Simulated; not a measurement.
## Stack of 1T-HfS2 under 1T-HgI2, shifted by two thirds of the diagonal in a perpendicular field

Aim: how the stack of 1T-HfS2 under 1T-HgI2, shifted by two thirds of the diagonal screens a field along its normal, and what the field does to its bands. A positive field points along +c.

Main program and level: unnamed code; plane-wave DFT, PBE-D3(BJ), built-in PAW.

### Step 1. Starting point

The cell holds 6 atoms: 2 S, 1 Hf, 2 I and 1 Hg. Its edges and angles: a = 3.674 Å, b = 3.674 Å, c = 50.033 Å, α = 90.0°, β = 90.0°, γ = 120.0°. Regions: layer 1: 1T-HfS2, 3 atoms (2 S and 1 Hf); layer 2: 1T-HgI2, 3 atoms (2 I and 1 Hg). Vacuum lies along c.

### Step 2. Relaxing the slab

The starting cell is a guess, so the in-plane lattice and the atoms are relaxed first, with the slab cut off from its images along the normal.

File input.yaml:

```yaml
crystal:
  lattice:
    - [3.673982, 0.0, 0.0]
    - [-1.836991, 3.181761745, 0.0]
    - [0.0, 0.0, 50.033213902]
  atoms:
    - { symbol: S, position: [0.6666666667, 0.3333333333, 0.404731146] }
    - { symbol: Hf, position: [0.0, 0.0, 0.4368314144] }
    - { symbol: S, position: [0.3333333333, 0.6666666667, 0.4689316828] }
    - { symbol: I, position: [0.3333333333, 0.6666666667, 0.5318898611] }
    - { symbol: Hg, position: [0.6666666667, 0.3333333333, 0.5635793575] }
    - { symbol: I, position: [0.0, 0.0, 0.595268854] }
  periodic: [true, true, false]
kpoints:
  mp_grid: { grid: [12, 12, 1] }
hamiltonian:
  xc: pbe
  dispersion: d3bj
scf:
  occupations: { method: fermi_dirac, width: 0.05 }
  convergence: { dr2_threshold: 1.0e-09 }
relax:
  f_tol: 0.004
  max_steps: 90
  cell: {}
output:
  write_potential: true
  write_density: true
  volumetric_format: npy
```

Launch:

```bash
> dft run input.yaml --threads 4 --pin off --max-ram 6144MiB --backend cpu --events-out ev --progress --plain --runs-dir out
```

Numbers of over 12 decimals in the logs are rounded to 6 here.

The log of the run:

```text
Warning: relax.cell: scf.convergence.dr2_threshold = 1e-9 eV is looser than the 1.57254773934e-10 eV advised for a relaxation that steers and ends on the stress (1e-10 eV for each atom of the cell: 6, times the square of relax.cell.stress_2d_tol = 0.05 N/m over 19.5 Å (the atoms' height at the walk's start and 5 Å past either face), 2.560e-2 GPa, over a crystal's default 0.05). What an SCF threshold leaves in a stress goes as its square root, and in the free energy as the threshold itself, and one threshold admits the most on a small cell: [figures from the program's tests cut] Set scf.convergence.dr2_threshold to 1.57254773934e-10 eV or tighter. [rest of the remark cut]
Engine: dft, aarch64-unknown-linux-gnu
Pseudopotentials: kind: paw
Pseudopotential: S, paw, valence charge 6, recommended cutoff 420 eV (normal), S.paw
Pseudopotential: Hf, paw, valence charge 26, recommended cutoff 420 eV (normal), Hf.paw
Pseudopotential: I, paw, valence charge 17, recommended cutoff 420 eV (normal), I.paw
Pseudopotential: Hg, paw, valence charge 20, recommended cutoff 420 eV (normal), Hg.paw
Functional definition: PBE
  parameter kappa = 0.804
  parameter beta = 0.066725
  exchange = pbe_x(kappa = kappa, mu = beta*pi^2/3)
  correlation = pbe_c(beta = beta)
Crystal: 6 atoms, lattice volume = 584.875 Å³
Basis set: ecut = 420 eV, 11435 PW (Γ), exchange–correlation on 50×50×720 points (8 copies of the dense FFT grid, shifted against one another)
Bands: 56, of which v1, the nominal top of the filled ones, is band 46 counted from 1 (45 counted from 0)
Symmetry: 6 space group operations
Space group: P3m1 (ITA 156), of the structure as read, at distance tolerance 8.4e-5 Å
k-points: 19 of 144 (time reversal used)
Non-local potential: S, projectors of the file, l = 0: 2, l = 1: 2, l = 2: 2
Non-local potential: Hf, projectors of the file, l = 0: 3, l = 1: 2, l = 2: 2, l = 3: 3
Non-local potential: I, projectors of the file, l = 0: 2, l = 1: 2, l = 2: 2, l = 3: 2
Non-local potential: Hg, projectors of the file, l = 0: 3, l = 1: 2, l = 2: 2, l = 3: 1
PAW form: soft (Blöchl's): semilocal exchange-correlation on the pseudo side does not see the compensation charge
PAW one-centre angular grid: S, 110 points (default); XC on 64 Gauss nodes
PAW one-centre angular grid: Hf, 590 points (default); XC on 64 Gauss nodes
PAW one-centre angular grid: I, 590 points (default); XC on 64 Gauss nodes
PAW one-centre angular grid: Hg, 590 points (default); XC on 64 Gauss nodes
Initial density: superposition of atomic densities (neutral atoms: chi_scale 0, normalization atom), corrected by the library's trained network
Initial wavefunctions: pseudopotential atomic-orbital guess
Functional: x = pbe(κ = 0.804, μ = 0.219515), c = pbe(β = 0.066725)
SCF iter   1: F=—  HF=-46368.491360 eV  |F-HF|=—  |Δ(HF+E_count)|=         —  Δρ=1.15e-3  dr2=2.29e-1  ethr=1.77e-3  ⟨swp⟩=19.7  Hψ=8008  notcnv=0  defer=21
preconditioner: auto → Resta (q_TF=auto, 2.005 Å⁻¹)  ε∞=1.9  [insulator: Δε(μ)=0.636 eV  Ē_g=11.839 eV  σ=0.050 eV  W_gap=1.00  n_scr=60 (ndim 8)  ℏωp=11.5 eV  f_vac=0.737  D(μ)=0.00/eV (n_scr^D=0)  ε∞_Penn≈1.9  vacuum switching on, ρ_ref=1.0e-2 e/Å³]
SCF iter   2: F=—  HF=-46368.649835 eV  |F-HF|=—  |Δ(HF+E_count)|=   1.58e-1  Δρ=4.90e-3  dr2=7.67e0  ethr=2.49e-4  ⟨swp⟩=5.6  Hψ=2428  notcnv=0  defer=71  recentre
preconditioner: auto → LDOS  [metal: Δε(μ)=0.012 eV  Ē_g=11.726 eV  σ=0.050 eV  W_gap=0.06  n_scr=60 (ndim 8)  ℏωp=11.5 eV  f_vac=0.737  D(μ)=3.00/eV (n_scr^D=14)  β→1.0]
SCF iter   3: F=—  HF=-46368.486217 eV  |F-HF|=—  |Δ(HF+E_count)|=   1.64e-1  Δρ=8.71e-4  dr2=1.56e-1  ethr=2.49e-4  ⟨swp⟩=4.7  Hψ=1797  notcnv=0  defer=58
SCF iter   4: F=—  HF=-46368.476370 eV  |F-HF|=—  |Δ(HF+E_count)|=   9.85e-3  Δρ=7.42e-4  dr2=1.00e-1  ethr=1.70e-4  ⟨swp⟩=2.2  Hψ=1406  notcnv=0  defer=55
SCF iter   5: F=—  HF=-46368.468357 eV  |F-HF|=—  |Δ(HF+E_count)|=   8.01e-3  Δρ=4.52e-4  dr2=1.29e-2  ethr=1.09e-4  ⟨swp⟩=3.2  Hψ=1346  notcnv=0  defer=55
SCF iter   6: F=—  HF=-46368.470773 eV  |F-HF|=—  |Δ(HF+E_count)|=   2.42e-3  Δρ=4.92e-4  dr2=7.17e-2  ethr=1.40e-5  ⟨swp⟩=3.5  Hψ=1886  notcnv=0  defer=62  recentre
SCF iter   7: F=—  HF=-46368.467722 eV  |F-HF|=—  |Δ(HF+E_count)|=   3.05e-3  Δρ=1.31e-4  dr2=2.06e-4  ethr=1.40e-5  ⟨swp⟩=2.4  Hψ=1248  notcnv=0  defer=62
SCF iter   8: F=—  HF=-46368.467960 eV  |F-HF|=—  |Δ(HF+E_count)|=   2.38e-4  Δρ=1.05e-4  dr2=3.73e-3  ethr=2.23e-7  ⟨swp⟩=3.5  Hψ=2300  notcnv=0  defer=62
SCF iter   9: F=—  HF=-46368.467737 eV  |F-HF|=—  |Δ(HF+E_count)|=   2.23e-4  Δρ=2.17e-5  dr2=5.90e-6  ethr=2.23e-7  ⟨swp⟩=2.8  Hψ=1554  notcnv=0  defer=62
SCF iter  10: F=—  HF=-46368.467815 eV  |F-HF|=—  |Δ(HF+E_count)|=   7.79e-5  Δρ=1.23e-5  dr2=9.46e-6  ethr=6.41e-9  ⟨swp⟩=3.3  Hψ=2158  notcnv=0  defer=59
SCF iter  11: F=—  HF=-46368.467816 eV  |F-HF|=—  |Δ(HF+E_count)|=   1.55e-6  Δρ=1.17e-5  dr2=3.87e-5  ethr=6.41e-9  ⟨swp⟩=2.5  Hψ=1326  notcnv=0  defer=59  recentre
SCF iter  12: F=—  HF=-46368.467815 eV  |F-HF|=—  |Δ(HF+E_count)|=   1.88e-6  Δρ=1.55e-6  dr2=9.02e-8  ethr=6.41e-9  ⟨swp⟩=2.5  Hψ=1215  notcnv=0  defer=59
SCF iter  13: F=—  HF=-46368.467815 eV  |F-HF|=—  |Δ(HF+E_count)|=   3.42e-8  Δρ=1.57e-6  dr2=5.19e-8  ethr=9.81e-11  ⟨swp⟩=3.3  Hψ=2271  notcnv=0  defer=59
SCF iter  14: F=—  HF=-46368.467815 eV  |F-HF|=—  |Δ(HF+E_count)|=   6.04e-9  Δρ=5.23e-7  dr2=1.07e-8  ethr=5.65e-11  ⟨swp⟩=2.9  Hψ=1925  notcnv=0  defer=59
SCF iter  15: F=—  HF=-46368.467815 eV  |F-HF|=—  |Δ(HF+E_count)|=   2.58e-9  Δρ=3.40e-7  dr2=2.88e-9  ethr=1.16e-11  ⟨swp⟩=3.0  Hψ=1607  notcnv=0  defer=59
SCF iter  16: F=-46368.467815 eV  HF=-46368.467815 eV  |F-HF|=6.11e-10  |Δ(HF+E_count)|=  8.80e-10  Δρ=8.43e-8  dr2=3.55e-11  ethr=1.09e-12  ⟨swp⟩=12.2  Hψ=7895  notcnv=0
SCF 1 converged in 16 iterations: F = -46368.467815 eV  dr2 = 3.55e-11
  greatest PAW one-centre occupation: 1.000 electrons in one spin orbital (limit 2), on the Hg atom at site 4 (counted from 0), in its partial waves of l = 0
relax step   1: F+E_penalty+E_count = -46368.46781456 eV  Δ(F+E_penalty+E_count) = +0.000e0 eV  max|allowed force component| = 4.883e0 eV/Å  Δτ_max = 0.0000 Å  P = +18.163 N/m  Ω = 584.875 Å³  fix = [c, alpha, beta]  reactions: c +0.000 N/m  (16 SCF iters, accepted)
Crystal: 6 atoms, lattice volume = 594.056 Å³
Basis set: ecut = 420 eV, 11663 PW (Γ), exchange–correlation on 50×50×720 points (8 copies of the dense FFT grid, shifted against one another)
Initial density: handed on by an earlier stage of this run
Initial wavefunctions: those handed on with the density
[...]
relax step   8: F+E_penalty+E_count = -46371.08239076 eV  Δ(F+E_penalty+E_count) = -5.923e-6 eV  max|allowed force component| = 6.818e-4 eV/Å  Δτ_max = 0.0019 Å  P = +0.002 N/m  Ω = 645.211 Å³  energy of the carried Pulay correction = -2.719e-3 eV  fix = [c, alpha, beta]  reactions: c +0.000 N/m  (9 SCF iters, accepted)
Basis set: ecut = 420 eV, 12683 PW (Γ), exchange–correlation on 54×54×720 points (8 copies of the dense FFT grid, shifted against one another)
Initial wavefunctions: pseudopotential atomic-orbital guess (no wavefunctions were taken with the density)
iter 1 solved again at ethr=3.84e-7 eV; its pass at ethr=3.10e-3 eV (dr2=3.53e-4 eV) is discarded
SCF iter   1: F=—  HF=-46371.049980 eV  |F-HF|=—  |Δ(HF+E_count)|=         —  Δρ=4.72e-4  dr2=4.39e-5  ethr=3.84e-7  ⟨swp⟩=6.2  Hψ=11793  notcnv=0
preconditioner: auto → LDOS  [insulator: Δε(μ)=0.342 eV  Ē_g=11.173 eV  σ=0.050 eV  W_gap=0.93  n_scr=84 (ndim 8)  ℏωp=10.9 eV  f_vac=0.726  D(μ)=0.09/eV (n_scr^D=2)  ε∞_Penn≈2.0  β→1.0]
SCF iter   2: F=—  HF=-46371.084885 eV  |F-HF|=—  |Δ(HF+E_count)|=   3.49e-2  Δρ=3.41e-5  dr2=4.47e-5  ethr=4.77e-8  ⟨swp⟩=4.0  Hψ=3152  notcnv=0  defer=14
SCF iter   3: F=—  HF=-46371.084865 eV  |F-HF|=—  |Δ(HF+E_count)|=   1.94e-5  Δρ=2.75e-5  dr2=2.34e-5  ethr=4.77e-8  ⟨swp⟩=3.0  Hψ=2343  notcnv=0  defer=14
SCF iter   4: F=—  HF=-46371.084844 eV  |F-HF|=—  |Δ(HF+E_count)|=   2.14e-5  Δρ=8.45e-6  dr2=7.18e-7  ethr=2.54e-8  ⟨swp⟩=2.9  Hψ=1907  notcnv=0  defer=14
SCF iter   5: F=—  HF=-46371.084917 eV  |F-HF|=—  |Δ(HF+E_count)|=   7.29e-5  Δρ=4.84e-6  dr2=7.64e-7  ethr=7.80e-10  ⟨swp⟩=3.4  Hψ=2497  notcnv=0  defer=14
SCF iter   6: F=—  HF=-46371.084919 eV  |F-HF|=—  |Δ(HF+E_count)|=   2.25e-6  Δρ=1.52e-6  dr2=4.24e-8  ethr=7.80e-10  ⟨swp⟩=2.6  Hψ=1469  notcnv=0  defer=14
SCF iter   7: F=—  HF=-46371.084919 eV  |F-HF|=—  |Δ(HF+E_count)|=   2.87e-7  Δρ=3.82e-7  dr2=2.50e-9  ethr=4.61e-11  ⟨swp⟩=2.9  Hψ=2135  notcnv=0  defer=14
iter 8 met the thresholds in force, and the SCF goes on: an eigenvalue changes by 3.15 meV, over its tolerance of 1.09 meV (output.eigenvalues, Limitations)
SCF iter   8: F=-46371.084919 eV  HF=-46371.084919 eV  |F-HF|=7.17e-8  |Δ(HF+E_count)|=   5.12e-8  Δρ=1.55e-7  dr2=3.08e-10  ethr=1.09e-12  ⟨swp⟩=24.4  Hψ=9317  notcnv=0
iter 9 met the thresholds in force, and the SCF goes on: an eigenvalue changes by 1.45 meV, over its tolerance of 1.10 meV (output.eigenvalues, Limitations)
SCF iter   9: F=-46371.084919 eV  HF=-46371.084919 eV  |F-HF|=8.74e-9  |Δ(HF+E_count)|=   6.41e-8  Δρ=5.82e-8  dr2=1.80e-10  ethr=1.00e-12  ⟨swp⟩=10.2  Hψ=6605  notcnv=0
Mixer restart at iter 9: flushing history
SCF iter  10: F=-46371.084919 eV  HF=-46371.084919 eV  |F-HF|=1.22e-8  |Δ(HF+E_count)|=   9.10e-9  Δρ=2.65e-7  dr2=1.24e-8  ethr=1.00e-12  ⟨swp⟩=2.5  Hψ=1382  notcnv=0  κ⁻¹=1.0e0(r=1)
SCF iter  11: F=-46371.084919 eV  HF=-46371.084919 eV  |F-HF|=1.96e-10  |Δ(HF+E_count)|=   1.27e-9  Δρ=5.44e-8  dr2=1.31e-10  ethr=1.00e-12  ⟨swp⟩=10.1  Hψ=6950  notcnv=0
SCF 9 converged in 11 iterations: F = -46371.084919 eV  dr2 = 1.31e-10
relax step   9: F+E_penalty+E_count = -46371.08491942 eV  Δ(F+E_penalty+E_count) = -2.529e-3 eV  max|allowed force component| = 7.257e-4 eV/Å  Δτ_max = 0.0000 Å  P = +0.001 N/m  Ω = 645.211 Å³  fix = [c, alpha, beta]  reactions: c +0.000 N/m  stress off target by 1.31e-3 N/m on what of the cell is left free  SCF on the basis re-selected at this cell (its energy is not comparable with the rows above)  (11 SCF iters)
basis re-selected at this cell: Δ(F+E_penalty+E_count) = -2.529e-3 eV, ΔP = -0.000 N/m vs the last step (what re-selecting the basis moved, of the pressure what is left beyond the Pulay correction that the steps carried, after the strain that the cell walked since its last selection, with what the two solves' SCF thresholds leave and, on support functions, any second-order correction that the steps lacked; it is no measure of the basis error at this ecutwfc). The dense FFT grid was sized anew with the basis: this SCF ran on 27×27×360 points, the steps before it on 25×25×360, so part of this shift can come from that change (see relax.cell in the input reference). [rest of the remark cut]
WARN: The output density's exchange-correlation potential varies sharply where the density is thin. Do not read a vacuum level from v_tot or v_xc, or from such a field of the output density. On a cell that repeats whose density bears no net charge and no dipole along the vacuum's axis use v_es (v_loc + v_h of the components); under efield.dipole_correction with no amplitude use v_es + v_field, which holds any externa [...]
SCF converged after 11 iterations
an eigenvalue changed by more than its tolerance at an iteration that met the thresholds in force, so the SCF went on 2 times, its first undamped step at iteration 9: the last check found none over its tolerance
Free energy (F): -46371.084919 eV
Harris-Foulkes:  -46371.084919 eV  (|F-HF|=1.96e-10)
Internal energy: -46371.083703 eV  (E = F + TS)
E sigma→0 (E₀):  -46371.084311 eV
Entropy (-TS):   -0.001216 eV (-0.203 meV/atom)
Fermi energy:    -4.986447 eV
--- Per-component energies (eV) ---
  E_band       = -2727.198379
  E_kinetic    = 1612.498877
  E_local      = -506637.718163  (includes V_loc(G=0)·N_el)
  E_nonlocal   = -1296.098889
  E_hartree    = 252202.999913
  E_xc         = -968.955201
  E_vxc        = -958.007883  (∫ρ·V_xc dr)
  E_paw        = -27701.953613  (= ΣΔE_a)
  E_vpaw       = 146.130230  (= ΣTr[D̂ρ^β])
  E_aug_tail   = 0.000942  (compensation charges beyond the density's cutoff)
  E_ewald      = 236419.844440
  E_disp       = -1.702010  (pairwise vdW)
  E_smearing   = -0.001216  (= −TS)
  E_closure    = 0.000000  (closes the sum)
  Σ components = -46371.084919   (vs F -46371.084919, Δ=0.00e0)
--- Forces (eV/Å), atoms counted from 1 ---
  atom   1  S     -0.00000000    -0.00000000     0.00000341
  atom   2  Hf     0.00000000     0.00000000    -0.00030838
  atom   3  S      0.00000000     0.00000000     0.00000061
  atom   4  I      0.00000000     0.00000000     0.00072604
  atom   5  Hg     0.00000000     0.00000000    -0.00037045
  atom   6  I      0.00000000    -0.00000000    -0.00004915
  max |Σ_I F_I| component: 2.09e-6 eV/Å
--- 2D stress c σ (N/m, compression-positive) ---
        0.001310       0.000000       0.000000
        0.000000       0.001310      -0.000000
        0.000000      -0.000000       0.000000
  P = ½ c Tr σ = 0.0013 N/m
--- Band table (eV; the first three rows and the last of 19) ---
  k-point 0: bands = [... 42 lower, -5.6435, -5.6435, -5.1393, -5.1393, -4.5371, -4.5371, -3.6977, -3.4858, ... 6 higher]
  k-point 1: bands = [... 42 lower, -6.0598, -5.7239, -5.5346, -5.2057, -4.4766, -4.3304, -3.5299, -3.2675, ... 6 higher]
  k-point 2: bands = [... 42 lower, -6.5863, -6.3237, -5.9491, -5.3578, -4.5048, -3.8864, -3.2692, -2.9902, ... 6 higher]
  k-point 18: bands = [... 42 lower, -7.9580, -7.9274, -6.6938, -6.5918, -4.2725, -4.1390, -3.0235, -3.0235, ... 6 higher]
  the weakly bound empty levels are not read free of the cell's end (no_gap_told)
--- Relaxed structure (8 steps of the walk, 8 accepted, 1 SCFs on fresh bases) ---
  F+E_penalty+E_count = -46371.08491942 eV   max|allowed force component| = 7.257e-4 eV/Å   (the final SCF, on the basis selected at the relaxed cell)
  cell:  # Å, volume = 645.2114 Å³
    - [3.858838, 0, 0]
    - [-1.929419, 3.341851, 0]
    - [0, 0, 50.033213902]
  atoms:
    - { symbol: S, position: [0.666667, 0.333333, 0.404036] }
    - { symbol: Hf, position: [-1.7607585945904296e-18, -3.521517189180857e-18, 0.430780] }
    - { symbol: S, position: [0.333333, 0.666667, 0.457521] }
    - { symbol: I, position: [0.333333, 0.666667, 0.530323] }
    - { symbol: Hg, position: [0.666667, 0.333333, 0.569638] }
    - { symbol: I, position: [3.9760284645149374e-18, 7.952056929029878e-18, 0.608934] }
```

Elapsed: 3 min, on 4 threads of Arm Neoverse V2, shared host; peak memory 1.4 GiB.

The steps of the relaxation:

```csv
step,energy less that of the first step (eV),largest force component (eV/Å),volume (Å³)
1,0.0000,4.8828,584.88
2,-1.6376,2.1954,594.06
3,-2.3431,0.9746,612.09
4,-2.5774,0.2733,632.43
5,-2.6126,0.2028,643.30
6,-2.6145,0.0248,644.95
7,-2.6146,0.0119,645.00
8,-2.6146,0.0007,645.21
9*,-2.6171,0.0007,645.21
```

Relaxation steps marked * repeat the geometry before them on a plane-wave basis chosen anew for their cell, so energy and pressure can jump there.

Forces are held to the 6 operations that the run works with; a distortion that breaks them can't arise in this run.

```csv
cell as run,before,after,change
a (Å),3.674,3.859,+5.0 %
b (Å),3.674,3.859,+5.0 %
```

The atoms that moved most (Å, along periodic axes as changes of fractional coordinates times the final cell, across vacuum about the mean position):

```csv
atom,dx,dy,dz,length
I6,0.000,0.000,0.684,0.684
S3,0.000,0.000,-0.571,0.571
Hg5,0.000,0.000,0.303,0.303
Hf2,0.000,0.000,-0.303,0.303
I4,0.000,0.000,-0.078,0.078
S1,0.000,0.000,-0.035,0.035
```

Final coordinates:

```xyz
6
Lattice="3.8588 0.0000 0.0000 -1.9294 3.3419 0.0000 0.0000 0.0000 50.0332" Properties=species:S:1:pos:R:3
S     1.9294    1.1140   20.2152
Hf    0.0000    0.0000   21.5533
S     0.0000    2.2279   22.8913
I     0.0000    2.2279   26.5338
Hg    1.9294    1.1140   28.5008
I     0.0000    0.0000   30.4669
```

Numbers from this step:

```yaml
energy_at_zero_smearing: -46371.0843 eV
```

The lattice constant a goes from 3.674 to 3.859 Å.

(Continued in part 2 of 3.)

[Logs are printed without paths, hosts, clocks, repeated set-up lines and the standing remarks that a program may print on its own settings, such as how far it seeks lower states.]

[Hosts, paths, dates, database ids (printed as entryN), source tags and the programs' standing remarks are cut or masked in the printed files.]

[Maps of the electrostatic potential energy from the program leave out the sawtooth potential of an applied field or a dipole correction, so their vacuum need not be flat; planar profiles and work functions include it.]
